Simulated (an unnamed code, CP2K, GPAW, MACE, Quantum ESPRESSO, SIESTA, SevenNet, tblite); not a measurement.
# GPAW runs on random packing of Li52Si48 (at. %) (94 atoms)

Aim: run random packing of Li52Si48 (at. %) (94 atoms) in GPAW and see how near its forces come to a plane-wave reference.

Main program and level: GPAW 26.7.0; the method is named at each step.

### Step 1. Set-up

The cell holds 94 atoms: 49 Li and 45 Si. Its edges and angles: a = 12.109 Å, b = 12.109 Å, c = 12.109 Å, α = 90.0°, β = 90.0°, γ = 90.0°. 94 atoms (49 Li, 45 Si) packed at random in a cube at 1.5 g/cm³ and pushed apart as soft spheres; a start for melting by ab initio MD, not an equilibrated structure. Then every atom was moved at random, 0.05 Å r.m.s. a Cartesian component.

The yardstick, on the same geometry:

* method: Kohn-Sham DFT, PBE, PAW, plane waves (unnamed code); cutoff 420 eV, Γ point, fermi-dirac smearing of 0.05 eV; PAW set soft_2
* r.m.s. force component: 0.9755 eV/Å
* longest force: 8.372 eV/Å
* pressure: 2.158 GPa
* SCF cycles: 9
* time: 21 s on 4 threads of Arm Neoverse V1, shared host
* CPU time: 74 s

### Step 2. PBE, LCAO dzp, h 0.2 Å

Method: Kohn-Sham DFT, PBE, PAW, atomic orbitals (dzp).

run.py

```python
import numpy as np
from ase.io import read
from gpaw import GPAW, FermiDirac

atoms = read("structure.xyz")
atoms.calc = GPAW(
    mode="lcao",
    basis="dzp",
    h=0.2,
    xc="PBE",
    kpts={"size": (1, 1, 1), "gamma": True},
    occupations=FermiDirac(0.05),
    maxiter=200,
    symmetry={"point_group": False},
    txt="gpaw.txt",
)
energy = atoms.get_potential_energy(force_consistent=True)
forces = atoms.get_forces()
print(f"energy {energy:.6f} eV")
print("forces (eV/A)")
for i, (a, f) in enumerate(zip(atoms, forces)):
    print(f"{i:4d} {a.symbol:2s} {f[0]:10.5f} {f[1]:10.5f} {f[2]:10.5f}")
print(f"Fermi level {atoms.calc.get_fermi_level():.4f} eV")
for k in range(len(atoms.calc.get_ibz_k_points())):
    for s in range(atoms.calc.get_number_of_spins()):
        e = atoms.calc.get_eigenvalues(kpt=k, spin=s)
        n = np.searchsorted(e, atoms.calc.get_fermi_level())
        print(f"k {k} spin {s} levels about the Fermi level:", np.round(e[max(n - 6, 0):n], 4).tolist(), "|", np.round(e[n:n + 6], 4).tolist())
```

structure.xyz

```xyz
94
Lattice="12.10910 0.00000 0.00000 0.00000 12.10910 0.00000 0.00000 0.00000 12.10910" Properties=species:S:1:pos:R:3 pbc="T T T"
Li 6.12745 10.18509 11.85021
Li 9.82593 7.05125 4.50810
Li 6.56640 3.48899 11.40580
Li 0.85660 8.83189 0.45143
Li 5.19190 2.63603 3.29779
Li 6.79308 4.92695 7.94078
Li 5.62262 11.64072 7.94006
Li 12.05752 2.80168 0.24230
Li 3.28459 2.38695 8.05776
Li 0.51016 6.80362 2.15578
Li 0.55193 0.01017 5.04768
Li 9.53119 2.48249 0.63113
Li 8.16359 10.76136 1.42052
Li 11.55438 2.99591 2.61641
Li 6.93440 1.16514 0.29813
Li 1.47101 1.53422 2.96903
Li 5.23985 9.71513 5.28768
Li 4.05703 3.35822 11.91257
Li 10.56507 5.96761 10.27954
Li 9.24639 3.70490 3.18905
Li 10.19162 0.94996 3.51297
Li 8.37683 8.52129 5.90948
Li 4.18866 1.16756 5.03412
Li 5.49075 6.87470 7.13759
Li 3.29210 10.52596 0.54394
Li 4.02955 7.14195 5.19819
Li 10.42230 6.50791 7.84040
Li 9.49971 4.91206 0.15403
Li 2.99107 8.70547 2.27215
Li 3.62655 0.81555 2.59450
Li 0.79387 11.31099 11.36439
Li 0.26967 12.02494 8.96073
Li 11.07050 9.15593 4.13828
Li 4.85078 5.04453 4.03584
Li 0.74423 5.05167 11.83471
Li 10.73520 3.53622 10.11170
Li 10.66896 0.58838 6.52777
Li 2.83074 9.17167 5.75315
Li 7.48137 2.22529 4.38810
Li 7.86365 6.46444 11.47131
Li 8.43956 11.87648 5.47283
Li 9.16150 0.79072 10.29637
Li 5.22592 6.31223 1.72022
Li 3.98450 4.70390 8.52069
Li 8.20670 2.86865 8.06175
Li 10.91853 3.59543 5.26927
Li 8.02288 7.78530 2.91079
Li 1.87631 9.67723 8.97478
Li 8.96570 4.83759 6.23134
Si 1.87534 3.74171 1.71489
Si 5.25656 6.52305 9.45575
Si 7.09993 8.38664 10.28268
Si 0.97914 2.70820 5.00711
Si 11.60197 5.56667 4.50071
Si 7.04289 10.34795 6.51675
Si 5.68801 3.44734 6.48261
[... 34 atom lines left out ...]
Si 0.12908 11.75455 1.50855
Si 1.62722 1.41095 10.66836
Si 1.73087 3.93267 9.49935
Si 3.41501 5.46411 0.45227
```

On the command line:

```console
$ OMP_NUM_THREADS=1 python run.py > output.txt
```

Output:

```text
energy -290.870713 eV
forces (eV/A)
   0 Li   -0.66014    0.25593   -0.65402
   1 Li   -0.06802    0.23151    0.54505
   2 Li    0.05998    0.30999   -0.70032
   3 Li   -0.58135    0.08119   -0.58240
   4 Li    0.01187    0.04387   -0.29583
   5 Li   -0.12579    0.48956    0.61564
   6 Li    0.10013   -0.28691    0.15850
   7 Li    0.25887   -0.76317   -0.32182
   8 Li    0.09824   -0.37023   -1.04078
   9 Li   -0.63786   -0.22505   -0.33740
  10 Li   -1.37210   -0.50414   -0.95286
  11 Li   -0.78549    0.13384    0.37048
  12 Li    0.00837    0.30152   -0.06655
  13 Li    0.33941    0.71117    0.41570
  14 Li   -0.26525   -0.29485    0.10998
  15 Li   -0.16002   -0.32981    0.45824
  16 Li   -1.11292   -0.16335    0.84839
  17 Li   -0.44177   -0.56356    0.83651
  18 Li   -0.01663   -0.15249    0.13286
  19 Li   -0.73381   -0.63560    0.09918
  20 Li    0.31802   -0.34785   -0.49518
  21 Li   -0.04048    0.34294   -0.12197
  22 Li   -0.53050    0.24634    0.99579
  23 Li    0.64009    0.56116   -0.34085
[...]
86 Si   -0.31586   -0.45366   -2.91897
  87 Si   -0.72186    0.17367   -0.28696
  88 Si   -1.92017   -0.11836   -0.09637
  89 Si    5.46811   -2.01281   -4.05277
  90 Si   -0.17500   -0.21060    1.65340
  91 Si    1.36310    0.65582   -0.77141
  92 Si   -0.80338   -0.99223    2.80669
  93 Si   -1.85700    0.25377    0.23907
Fermi level 3.1124 eV
k 0 spin 0 levels about the Fermi level: [2.7997, 2.8476, 2.9008, 2.9941, 3.0157, 3.0322] | [3.1229, 3.1626, 3.224, 3.2406, 3.3558, 3.3717]
```

gpaw.txt:

```text
Input parameters:
  mode=LCAO(),
  basis={'default': 'dzp'},
  h=0.2,
  kpts=MonkhorstPack(size=(1, 1, 1), gamma=True),
  maxiter=200,
  occupations=Occupations(name='fermi-dirac', width=0.05, fixmagmom=False),
  symmetry=Symmetry(point_group=False),
  xc=XC(name='PBE')
Unit cell  # Å
| periodic |         x |         y |         z |   lengths |    angles |
|----------|-----------|-----------|-----------|-----------|-----------|
|      yes | 12.109100 |  0.000000 |  0.000000 | 12.109100 | 90.000000 |
|      yes |  0.000000 | 12.109100 |  0.000000 | 12.109100 | 90.000000 |
|      yes |  0.000000 |  0.000000 | 12.109100 | 12.109100 | 90.000000 |
Number of symmetries: 1
Symmetry operations  # r_c * U_cc + t_c -> r_c
|   | kind |            matrix            |
|---|------|------------------------------|
| 0 |  E   |  1, 0, 0,  0, 1, 0,  0, 0, 1 |
BZ-sampling:
  Number of BZ points: 1
  Number of IBZ points: 1
  Monkhorst-Pack size: [1, 1, 1]
  Monkhorst-Pack shift: [0, 0, 0]
[... lines left out ...]
  Fermi-Dirac:
[... lines left out ...]
    Stencil: 6*3+1=19 point O(h^6) finite-difference Laplacian
xc functional:
  name: PBE with 2 nearest neighbor stencil
interpolation: tri-quintic # 5. degree polynomial
convergence criteria:
- Maximum [total energy] change in last 3 cyles: 0.0005 eV / valence electron
- Maximum integral of absolute [dens]ity change: 0.0001 electrons / valence electron
- Maximum integral of absolute [eigenst]ate change: 4e-08 eV^2 / valence electron
maximum number of iterations: 200
SCF iterations
|iter     |      energy | eigst |  dens |
|---------|-------------|-------|-------|
|iter:   1| -298.749755 |      c|       |
|iter:   2| -296.104057 |      c| -0.88 |
|iter:   3| -300.572216 |      c| -0.93 |
|iter:   4| -294.085300 |      c| -0.95 |
[...]
|iter:   8| -290.836188 |      c| -1.68 |
|iter:   9| -290.732049 |      c| -1.87 |
|iter:  10| -290.755137c|      c| -2.22 |
|iter:  11| -290.713600c|      c| -2.14 |
|iter:  12| -290.711465c|      c| -2.64 |
[...]
|iter:  19| -290.710615c|      c| -3.91 |
|iter:  20| -290.710549c|      c| -3.91 |
|iter:  21| -290.710572c|      c| -4.30c|
Converged in 21 steps
Energy contributions relative to reference atoms: (reference = -364822.094452)
Energy contributions:
  Kinetic:         456.200879
  Coulomb:        -369.883977
  Zero:             -1.539088
  External:          0.000000
  Xc:             -375.328246
  Entropy:          -0.320281
  Spinorbit:         0.000000
  ----------------------------
  Free energy:    -290.870713
  Extrapolated:   -290.710572
dipole moment: (10.104472, 34.761506, -31.949478)  # |e|*Ang
Fermi level: 3.112
Eigenvalues  # (at kpt = [0.000, 0.000, 0.000])
| band index |      eig [eV] | occ [0-2] |
|------------|---------------|-----------|
|          0 |        -9.776 |     2.000 |
|        ... |               |           |
|        106 |         2.701 |     1.999 |
|        107 |         2.725 |     1.999 |
[...]
|        121 |         3.467 |     0.002 |
|        ... |               |           |
|        141 |         4.498 |     0.000 |
Gap: 0.091 eV
Transition (v -> c):
  (s=0, k=0, n=113, [0.00, 0.00, 0.00]) -> (s=0, k=0, n=114, [0.00, 0.00, 0.00])
No difference between direct/indirect transitions
```

Banners, paths, timers and routine set-up lines are dropped from the logs unmarked, and long logs keep their key lines alone; longer cuts are marked.

Numbers from this run, and their distance from the reference:

```yaml
r_m_s_force_component: 1.047 eV/Å
r_m_s_difference_of_force_components: 90.3 meV/Å
longest_difference_of_force_vectors: 448.6 meV/Å
force_difference_over_r_m_s_force: 9.257 %
slope_of_forces_against_the_reference_s: 1.071
correlation_of_force_components: 0.9985
```

Length of the force difference by element (eV/Å):

```
element  atoms   mean  most
     Li     49  0.074  0.19
     Si     45   0.18  0.45
```

Local excerpt of 9 atoms (numbers count through the whole input) about Si58, picked at random; x, y, z are measured from there.

```
atom      x      y      z  distance (Å)     Fx     Fy  Fz (eV/Å)
Si58   0.00   0.00   0.00          0.00  -0.22   0.62       0.06
Si59   1.17  -2.04  -0.53          2.41  -0.71  -0.59      -0.45
 Li7   1.71   0.49  -1.89          2.59   0.10  -0.29       0.16
Si88  -0.33  -0.23  -2.59          2.62  -0.72   0.17      -0.29
Li48  -2.04  -1.48  -0.86          2.66  -0.62  -0.06      -0.50
Li25  -0.62  -0.63   2.82          2.96   0.34   0.43      -0.54
Si83   0.35   2.94   0.28          2.97   0.84  -0.86      -0.06
 Li1   2.21  -0.97   2.02          3.15  -0.66   0.26      -0.65
Si71   3.22   0.34   0.37          3.26  -0.17  -0.09      -0.75
```

Atoms are counted from 1 here, from 0 in the log.

Forces lie 9.3 % from the reference's.

### Step 3. LDA, LCAO dzp, h 0.2 Å

Method: Kohn-Sham DFT, LDA, PAW, atomic orbitals (dzp).

Edit run.py of step 2 so:

```diff
@@ -9,3 +9,3 @@
     h=0.2,
-    xc="PBE",
+    xc="LDA",
     kpts={"size": (1, 1, 1), "gamma": True},
```

structure.xyz is that of step 2.

Output:

```text
energy -322.876850 eV
forces (eV/A)
   0 Li   -0.62713    0.23102   -0.64085
   1 Li   -0.07493    0.15123    0.50953
   2 Li    0.04511    0.30149   -0.66328
   3 Li   -0.59204    0.09251   -0.59225
   4 Li    0.05027    0.04689   -0.31098
   5 Li   -0.15466    0.49337    0.59130
   6 Li    0.09270   -0.26668    0.15831
   7 Li    0.28709   -0.77952   -0.29816
   8 Li    0.07338   -0.36595   -0.98619
   9 Li   -0.62874   -0.26164   -0.24672
  10 Li   -1.26259   -0.47631   -0.87827
  11 Li   -0.73998    0.07700    0.35820
[...]
89 Si    5.22922   -1.89511   -3.81180
  90 Si   -0.15584   -0.08193    1.43432
  91 Si    1.38472    0.61785   -0.66324
  92 Si   -0.72529   -0.95652    2.59402
  93 Si   -1.76832    0.22978    0.22538
Fermi level 2.9399 eV
k 0 spin 0 levels about the Fermi level: [2.6357, 2.679, 2.7331, 2.8227, 2.8444, 2.8578] | [2.9518, 2.9889, 3.0508, 3.0667, 3.1815, 3.1973]
```

gpaw.txt:

```text
Input parameters:
  mode=LCAO(),
  basis={'default': 'dzp'},
  h=0.2,
  kpts=MonkhorstPack(size=(1, 1, 1), gamma=True),
  maxiter=200,
  occupations=Occupations(name='fermi-dirac', width=0.05, fixmagmom=False),
  symmetry=Symmetry(point_group=False),
  xc=XC(name='LDA')
Unit cell  # Å
[... lines left out ...]
  Fermi-Dirac:
[... lines left out ...]
convergence criteria:
- Maximum [total energy] change in last 3 cyles: 0.0005 eV / valence electron
[... lines left out ...]
Converged in 21 steps
[... lines left out ...]
  Free energy:    -322.876850
[... lines left out ...]
Fermi level: 2.940
[... lines left out ...]
|          0 |        -9.910 |     2.000 |
|        ... |               |           |
|        106 |         2.535 |     1.999 |
|        107 |         2.558 |     1.999 |
[...]
|        121 |         3.290 |     0.002 |
|        ... |               |           |
|        141 |         4.307 |     0.000 |
Gap: 0.094 eV
Transition (v -> c):
  (s=0, k=0, n=113, [0.00, 0.00, 0.00]) -> (s=0, k=0, n=114, [0.00, 0.00, 0.00])
No difference between direct/indirect transitions
```

Numbers from this run, and their distance from the reference:

| Property | Result |
| --- | --- |
| r.m.s. force component | 0.9877 eV/Å |
| r.m.s. difference of force components | 25.28 meV/Å |
| longest difference of force vectors | 133.1 meV/Å |
| force difference over r.m.s. force | 2.591 % |
| slope of forces against the reference's | 1.012 |
| correlation of force components | 0.9998 |

Against the first run (9.3 %), the force difference from the reference is 2.6 %; another functional landing nearer a PBE reference means that errors partly cancel.

### Step 4. All runs compared

Differences are against the plane-wave reference, forces as r.m.s. over components; share is that over the reference's r.m.s. force, slope the least-squares factor from reference forces to these. Total energies of different programs have different zeros and aren't compared.

```
                        run  Δ force, r.m.s. (meV/Å)  share (%)  slope  cores  CPU time  memory (GiB)
                  reference                        -          -      -      4      74 s           1.7
GPAW PBE, LCAO dzp, h 0.2 Å                     90.3       9.26  1.071      1         -             -
GPAW LDA, LCAO dzp, h 0.2 Å                     25.3       2.59  1.012      1         -             -
```

CPU time is summed over cores on a shared host, where runs went side by side, so it is rough.

### Step 5. What came out

```yaml
nearest_in_forces: GPAW LDA, LCAO dzp, h 0.2 Å, 2.6 %
```

**Reading.** The PBE run in local orbitals differs by 9.3 % (GPAW PBE, LCAO dzp, h 0.2 Å); basis, grid and potentials can all enter. Rows with another functional or a dispersion term differ by 2.6 % (GPAW LDA, LCAO dzp, h 0.2 Å), which mixes the change of model with differences of basis and potentials. The potentials hold different valence shells: 327 electrons in the reference, 229 in GPAW; this bears on differences. The electron count is odd in these runs, and they have no spin polarisation, so the unpaired electron is spread evenly over both spins. The reference's pressure of 2.2 GPa belongs to a cell and atoms that aren't relaxed at this level. The electron count is odd and the run has no spin polarisation, so levels at the top are partly filled by construction. The electronic-structure runs sample only Γ, in a cell whose shortest periodic width is 12 Å, which is coarse for a cell with partly filled levels.

[Also dropped from logs without a mark: logging warnings of Python, and SIESTA's first energy breakdown and zero terms.]

[Logs are printed without paths, hosts, clocks, repeated set-up lines and the standing remarks that a program may print on its own settings, such as how far it seeks lower states.]

[Hosts, paths, dates, database ids (printed as entryN), source tags and the programs' standing remarks are cut or masked in the printed files.]

[This study's Quantum ESPRESSO runs used version 7.5.]
